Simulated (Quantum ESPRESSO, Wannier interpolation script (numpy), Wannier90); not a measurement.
# Berry curvature and Hall response of 1T MoBr2 monolayer, part 3 of 3

Wanted: a Wannier model of 1T MoBr2 monolayer with spin–orbit coupling, checked against the run, and its Hall response.

Quantum ESPRESSO and Wannier90; PBE, plane waves, spinors with spin–orbit coupling; Wannier interpolation.

So far. Step 3 (Relaxation): Over 6 geometries the lattice constant goes from 3.725 to 3.721 Å and the thickness between the outer atoms from 3.07 to 3.08 Å; the total force ends at 0.014 eV/Å. Step 4 (SCF on spinors): The run ends ferromagnetic, in the typed pattern.

## Step 11: Berry-phase sums

Level of this step: Wannier interpolation of PBE plane-wave DFT on spinors with spin-orbit coupling, PseudoDojo norm-conserving fully relativistic potentials; rigid bands, intrinsic parts; majority spin along the axis (Wannier interpolation script (numpy)).

Now the model is summed over the zone. Several meshes show the convergence; the finer ones use the symmetry of the state to skip equivalent points.

A script takes Wannier90's subspace and gauge as they are, with no iterations of its own, and reads the exact spin matrices. Pairs of states closer than 0.02 eV are damped in the spin and orbital sums (the key broadening serves the optics alone). Meshes are rounded to multiples of the Wannier mesh, and the results are averaged over the point group, which imposes its zeros and equalities. The cell holds 16.2 Å along the normal, vacuum included. Logs give S/cm of that cell; tables and results give the sheet's conductance, and components with a current or field along the normal have no meaning. The axis is that of the majority spin, which the programs print as a positive magnetization.

Contents of berry.in:

```
seed = w
model = wannier90
reduce_mesh = true
fermi_energy = 1.25916
temperature = 100
threads = 4
electrons = 20
moments = 0.000 -0.000 1.536  0.000 -0.000 0.016  0.000 -0.000 0.016
meshes = 52 52 1  108 108 1  164 164 1
outer_window = -16.43 18.61
frozen_window = -16.43 3.4
broadening = 0.05
plane = -0.5 -0.5 -0.0  1 0 0  0 1 0
plane_points = 61
node_window = 0.2
node_mesh = 14
filled_bands = 20
```

The run is started by

```console
$ python berry.py berry.in
```

What it wrote:

```text
Wannier interpolation of Berry-phase quantities

 bands 94, functions 28, k-points 16 (4 4 1), neighbours 8
 states in the outer window: 78 to 93; frozen: 25 to 27
 subspace: Omega_I = 34.4476 A^2 [...]; least singular value of the projections 2.26e-01; [...]; share on the trial orbitals 0.9692
 total spread 39.4675 A^2
   n      centre (A)                     spread (A^2)
   1    0.0000    0.0000    8.0800     3.1483
   2    0.0000    0.0000    8.0800     2.4130
   3    0.0000    0.0000    8.0800     1.3974
   4    0.0000    0.0000    8.0800     1.8434
   5    0.0000    0.0000    8.0800     1.4284
   6    0.0000    0.0000    8.0800     1.5335
[...]
sums are averaged over 12 operations of the point group (6 with time reversal)
 Fermi level of the model for 20 electrons at 100 K: 1.2667 eV (+8 meV from the typed one)
 model ready after 1 s

 anomalous Hall conductivity at the Fermi level (S/cm)
   mesh            T = 0: yz          zx          xy    |  T: yz          zx          xy       seconds   points summed
   52   52    1          0.0         0.0        90.6  |         0.0         0.0        97.6       1.1      2704
  108  108    1          0.0         0.0        78.6  |         0.0         0.0        82.8       0.5      1200
  164  164    1          0.0         0.0        76.4  |         0.0         0.0        82.9       1.1      2576
 mesh 52 52 1: spin Hall z:xy x:yz y:zx      41.4      -2.3      -1.4; orbital    -506.0    -106.8     457.3; Nernst   0.000   0.000   0.366
 mesh 108 108 1: spin Hall z:xy x:yz y:zx      34.6      -2.3      -1.6; orbital    -499.0    -106.8     453.3; Nernst   0.000   0.000   0.369
 mesh 164 164 1: spin Hall z:xy x:yz y:zx      34.7      -2.3      -1.6; orbital    -499.6    -106.8     453.6; Nernst   0.000   0.000   0.375
 largest part removed by the averaging on the shifted mesh 52 52 1 (noise of model and mesh): ahc 0, shc 3, ohc 7

 at the Fermi level, T = 100 K: states below 20.000, density of states 1.016 /eV a cell
 anomalous Nernst conductivity yz zx xy (A/(m K)):     0.000     0.000     0.375
 plasma energies xx yy zz (eV):    1.925    1.925    0.000
 spin moment of the model (muB):    0.000    0.000    1.994
 orbital moment about the atoms (muB):   0.0000   0.0000   0.0107
 spin Hall conductivity ((hbar/e) S/cm); rows current, columns field
   x        -0.4        0.0        0.0
             0.0        0.4       -2.3
             0.0        1.6        0.0
   y         0.0        0.4        2.3
             0.4        0.0        0.0
            -1.6        0.0        0.0
   z         0.0       34.7        0.0
           -34.7        0.0        0.0
             0.0        0.0        0.0
 orbital (atom-centred) Hall conductivity ((hbar/e) S/cm); rows current, columns field
   x      -118.3        0.0        0.0
             0.0      118.3     -106.8
             0.0     -453.6        0.0
   y         0.0      118.3      106.8
           118.3        0.0        0.0
           453.6        0.0        0.0
   z         0.0     -499.6        0.0
           499.6        0.0        0.0
             0.0        0.0        0.0
[...]
curvature map on 61 x 61 points: largest |Omega| x y z (A^2)        0.5        0.4      167.5

 touching points of neighbouring bands within 0.2 eV: 0 found (0 s; the search isn't exhaustive)
    k (fractional)              lower band  E-EF (eV)  Chern number

 hybrid Wannier centres of the lowest 20 bands of the model
   normal  place   least direct gap (eV)   Chern number
   b3      0.0          0.010                  2

 done after 6 s
```

Run time: 6.7 s. Hardware: 4 threads of Arm Neoverse V1, shared host; peak memory 0.14 GiB; 15 s of CPU time.

The model follows the run's bands within 1.5 eV of the Fermi energy to 17 meV r.m.s. and 83 meV at worst, inside the 50 and 400 meV that were set as limits.

On the meshes from coarse to fine the Hall conductance at 100 K reads 0.407, 0.345 and 0.346 e²/h. The last step changes it by under 1 %.

On the meshes from coarse to fine the spin Hall component z:xy at 100 K reads 0.173, 0.144 and 0.145 (hbar/e) e²/h. The last step changes it by under 1 %.

Hybrid Wannier centre against k along the second vector; 7 of 20 lines; values in fraction of the first vector:

```tsv
k along the second vector	1	2	3	4	5	6	7
0.00	0.222	0.24	0.302	0.325	0.339	0.362	0.421
0.05	0	0.001	0.221	0.241	0.302	0.322	0.339
0.10	0	0.002	0.222	0.241	0.302	0.324	0.342
0.15	0	0.00100	0.0950	0.228	0.241	0.303	0.328
0.20	0	0.004	0.211	0.24	0.282	0.303	0.337
0.25	0.001	0.004	0.214	0.239	0.3	0.313	0.355
0.30	0.001	0.00300	0.214	0.238	0.299	0.32	0.369
0.35	0.001	0.00200	0.218	0.237	0.298	0.324	0.371
0.40	0.001	0.003	0.217	0.236	0.297	0.326	0.371
0.45	0	0.002	0.216	0.235	0.297	0.328	0.37
0.50	0	0	0.215	0.235	0.297	0.329	0.37
0.55	0	0.016	0.215	0.235	0.297	0.328	0.37
0.60	0.001	0.0380	0.215	0.236	0.297	0.327	0.37
0.65	0.002	0.093	0.216	0.236	0.298	0.326	0.37
0.70	0.004	0.216	0.237	0.283	0.303	0.333	0.368
0.75	0.005	0.219	0.239	0.298	0.309	0.343	0.364
0.80	0.005	0.22	0.24	0.301	0.315	0.347	0.356
0.85	0.00400	0.222	0.241	0.302	0.322	0.348	0.354
0.90	0.002	0.22	0.241	0.289	0.302	0.34	0.347
0.95	1.0e-3	0.221	0.24	0.300	0.304	0.339	0.356
1.00	0.222	0.24	0.302	0.325	0.339	0.362	0.421
```

The lowest 20 bands of the model come within 10 meV of the next, too close against the model's miss for its index to be trusted.

T = 100 K, mesh [164, 164, 1]. The anomalous Hall conductivity, xy by shift of the Fermi energy, zero at the neutral filling:

```tsv
shift of the Fermi energy (eV)	anomalous Hall conductivity, xy (e²/h)
-1.50	-0.737
-1.40	-0.263
-1.35	-0.054
-1.25	0.058
-1.20	0.054
-1.10	-0.019
-1.00	-0.003
-0.95	0.028
-0.85	0.134
-0.75	0.604
-0.70	0.503
-0.60	0.577
-0.55	0.929
-0.45	-0.064
-0.35	-0.015
-0.30	-0.176
-0.20	0.142
-0.10	1.24
-0.05	0.896
0.00	0.346
0.05	0.139
0.10	0.028
0.20	-0.085
0.30	-0.163
0.35	-0.197
0.45	-0.206
0.55	0.019
0.60	-0.309
0.70	-0.674
0.75	-0.752
0.85	-1.37
0.95	-0.74
1.00	-0.307
1.10	-1.06
1.20	-0.143
1.25	-0.239
1.35	0.383
1.40	0.259
1.50	0.389
```

T = 100 K, mesh [164, 164, 1]. Spin Hall conductivity, z:xy against shift of the Fermi energy, zero at the neutral filling:

```tsv
shift of the Fermi energy (eV)	spin Hall conductivity, z:xy ((hbar/e) e²/h)
-1.50	0.289
-1.35	0.024
-1.20	-0.031
-1.05	0.006
-0.95	-0.024
-0.80	-0.128
-0.65	-0.611
-0.50	-0.25
-0.35	-0.007
-0.20	0.048
-0.05	0.386
0.00	0.145
0.05	0.048
0.20	-0.057
0.35	-0.111
0.50	-0.052
0.65	-0.493
0.80	-0.615
0.95	-0.504
1.05	-0.225
1.20	0.171
1.35	-0.055
1.50	-0.116
```

Sign(Ω) log10(1 + |Ω|/Å²), Ω along z of the filled states over k along [1.0, 0.0, 0.0] and k along [0.0, 1.0, 0.0].

Values, 12 rows by 16 columns, each cell a mean:
```
 0.02  0.02  0.02 -0.06 -0.19 -0.02  0.02  0.02  0.02  0.02  0.02  0.00 -0.02  0.02  0.02  0.02
 0.02  0.02  0.02  0.01 -0.54 -0.56  0.01  0.02  0.02  0.02  0.02  0.02 -0.01  0.00  0.03  0.03
-0.03  0.00  0.02  0.01 -0.03 -0.44 -0.13  0.01  0.01  0.02 -0.01 -0.04 -0.01 -0.01 -0.01  0.00
-0.08 -0.60 -0.47 -0.09 -0.02 -0.10  0.09 -0.02 -0.01 -0.06 -0.55 -0.50 -0.05  0.02  0.02  0.00
 0.01 -0.02 -0.25 -0.32 -0.03  0.18  0.48  0.42  0.23 -0.01 -0.34 -0.13  0.01  0.02  0.02  0.02
 0.02  0.02  0.01  0.00 -0.06  0.24  0.51  0.32  0.41  0.46 -0.10 -0.01  0.01  0.02  0.02  0.02
 0.02  0.02  0.02  0.01  0.00 -0.09  0.45  0.40  0.31  0.51  0.24 -0.07  0.00  0.02  0.02  0.02
 0.02  0.02  0.02  0.01 -0.13 -0.34 -0.02  0.22  0.41  0.47  0.18 -0.03 -0.32 -0.25 -0.02  0.02
 0.00  0.03  0.02 -0.04 -0.50 -0.55 -0.07 -0.01 -0.03  0.09 -0.10 -0.01 -0.09 -0.48 -0.60 -0.07
-0.01 -0.01 -0.01 -0.02 -0.03 -0.01  0.02  0.01  0.01 -0.13 -0.45 -0.03  0.01  0.01  0.00 -0.04
 0.02  0.02  0.00 -0.01  0.02  0.02  0.02  0.02  0.02  0.01 -0.56 -0.54  0.01  0.01  0.02  0.02
 0.02  0.02  0.02 -0.01  0.00  0.02  0.02  0.02  0.02  0.02 -0.02 -0.18 -0.05  0.02  0.02  0.02
```
Columns: k along [1.0, 0.0, 0.0] from -0.5 to 0.5; rows upwards: k along [0.0, 1.0, 0.0] from -0.5 to 0.5.

## Step 12: Spin Hall conductivity by postw90

postw90 gives one component by its own formula, as a check of size and sign.

Contents of w.win:

```
(the same file with)
berry = true
berry_task = shc
shc_method = qiao
berry_kmesh = 48 48 1
shc_alpha = 1
shc_beta = 2
shc_gamma = 3
kubo_adpt_smr = false
kubo_smr_fixed_en_width = 0.05
fermi_energy_min = 0.2592
fermi_energy_max = 2.2592
fermi_energy_step = 0.1
```

The run is started by

```console
$ OMP_NUM_THREADS=1 mpirun -n 4 postw90.x w > shc.out
```

What it wrote:

```text
[excerpt: banners, tables of k-points and intermediate centres left out]
                                    SYSTEM
                                    ------
                              Lattice Vectors (Ang)
                    a_1     3.721287   0.000000   0.000000
                    a_2    -1.860643   3.222729   0.000000
                    a_3     0.000000   0.000000  16.160000
                   Unit Cell Volume:     193.80200  (Ang^3)
                        Reciprocal-Space Vectors (Ang^-1)
                    b_1     1.688444   0.974824  -0.000000
                    b_2     0.000000   1.949648   0.000000
                    b_3     0.000000  -0.000000   0.388811
 *----------------------------------------------------------------------------*
 |   Site       Fractional Coordinate          Cartesian Coordinate (Ang)     |
 +----------------------------------------------------------------------------+
 | mo   1   0.00000   0.00000   0.50000   |    0.00000   0.00000   8.08000    |
 | br   1   0.33333   0.66667   0.59518   |   -0.00000   2.14849   9.61805    |
 | br   2   0.66667   0.33333   0.40482   |    1.86064   1.07424   6.54195    |
 *----------------------------------------------------------------------------*
 *-------------------------------- POSTW90 -----------------------------------*
 |  Number of Wannier Functions               :                28             |
 |  Number of electrons per state             :                 1             |
 |  Scissor shift applied to conduction bands :             0.000             |
 |  Number of valence bands                   :       not defined             |
 |  Fermi energy     :      21 steps from    0.259 to    2.259 eV             |
 |  Output verbosity (1=low, 5=high)          :                 1             |
[... cut ...]
 | Completeness relation is fully satisfied [Eq. (B1), PRB 56, 12847 (1997)]  |
 +----------------------------------------------------------------------------+
 |                  b_k Vectors (Ang^-1) and Weights (Ang^2)                  |
 |                  ----------------------------------------                  |
 |            No.         b_k(x)      b_k(y)      b_k(z)        w_b           |
 |            ---        --------------------------------     --------        |
 +----------------------------------------------------------------------------+
 |                           b_k Directions (Ang^-1)                          |
 |                           -----------------------                          |
 |            No.           x           y           z                         |
 |            ---        --------------------------------                     |
 +----------------------------------------------------------------------------+
 Reading restart information from file w.chk :
 written on   at 23:54:56 ... done
 Reading overlaps from w.mmn in get_AA_R
 Computed and read Wannier centres different. This can happen for guiding_centres=T
 Reading spin matrices from w.spn in get_SS_R : Created
 Reading spin matrices from w.spn in get_SHC_R : Created
 Reading overlaps from w.mmn in get_SHC_R
 Properties calculated in module  b e r r y
   * Spin Hall Conductivity
     Qiao's SHC (Phys.Rev.B 98.214402)
     Fermi energy scan
 Calculation started
   k-points       wall      diff
 Interpolation grid: 48 48 1
 Using fixed smearing
       fixed smearing width    0.050 eV
 Output data files related to Spin Hall conductivity:
   * w-shc-fermiscan.dat
 All done: postw90 exiting
```

T = 0 K, mesh [48, 48, 1]. The spin Hall conductivity, z:xy by shift of the Fermi energy, zero at the Fermi energy typed for the model:

```tsv
shift of the Fermi energy (eV)	spin Hall conductivity, z:xy ((hbar/e) e²/h)
-1.000	0.003
-0.900	-0.041
-0.800	-0.121
-0.700	-0.327
-0.600	-0.74
-0.500	-0.271
-0.400	-0.038
-0.300	-0.001
-0.200	0.065
-0.100	0.392
0.000	0.135
0.100	0.03
0.200	-0.049
0.300	-0.092
0.400	-0.125
0.500	-0.097
0.600	-0.05
0.700	-0.514
0.800	-0.351
0.900	-0.917
1.000	-0.18
```

The scan is centred on the Fermi energy typed for the model. At zero temperature and on this coarse mesh it is a rough check: at zero shift it gives 0.135 against 0.145 from the script's dense sum.

## Step 13: By hand

The log gives 82.9 S/cm for a cell 16.16 Å high. A sheet's conductance is that value times the height: 82.9 S/cm × 16.16×10⁻⁸ cm = 1.340×10⁻⁵ S. One quantum is e²/h = 3.874×10⁻⁵ S, so the sheet carries 0.346 e²/h, whatever the vacuum.

## Step 14: Results

| Quantity | Value |
| --- | --- |
| state | ferromagnetic |
| anomalous Hall conductivity at 100 K, σ_xy | 0.346 e²/h |
| anomalous Nernst conductivity at 100 K | 0.61 nA/K, in doubt |
| spin Hall conductivity z:xy (spin:current,field) at 100 K | 0.145 (hbar/e) e²/h |
| Wannier functions | 28, miss along the path 17 meV r.m.s. near the Fermi energy |

What this shows: At 100 K the intrinsic Hall conductivity of the sheet is 0.346 e²/h. The spin Hall conductivity z:xy is 0.145 (hbar/e) e²/h. In doubt: the Nernst value (not checked against a second model). A shift of the Fermi energy by ±0.1 eV moves the largest component between 0.028 and 1.24 e²/h, so doping, disorder or another functional can change it much. The curvature on the map reaches about 168 Å². In the results only the spin Hall component with the spin along the moments is given; where spin–orbit splittings are small, it also hangs on the damping of close pairs (0.02 eV here). Only the intrinsic part is computed; wherever there are carriers, scattering adds side-jump and skew parts of either sign. The typed magnetic state was kept; it was not shown to be the lowest, and a real sample may order otherwise. Without a Hubbard U, semilocal functionals describe the d shells of such compounds poorly.

[Logs and program files are shortened in this print: banners, set-up blocks, solver, clock and traceback lines can be left out without a mark of their own.]

[Logs are printed without paths, hosts, clocks, repeated set-up lines and the standing remarks that a program may print on its own settings, such as how far it seeks lower states.]

[Hosts, paths, dates, database ids (printed as entryN), source tags and the programs' standing remarks are cut or masked in the printed files.]

[Where a cell is said to come from a database of computed structures, the database is the Materials Project.]

[Lattice constants of own cells that a recipe calls measured were typed without a cited source.]

[This study's Quantum ESPRESSO runs used version 7.5.]
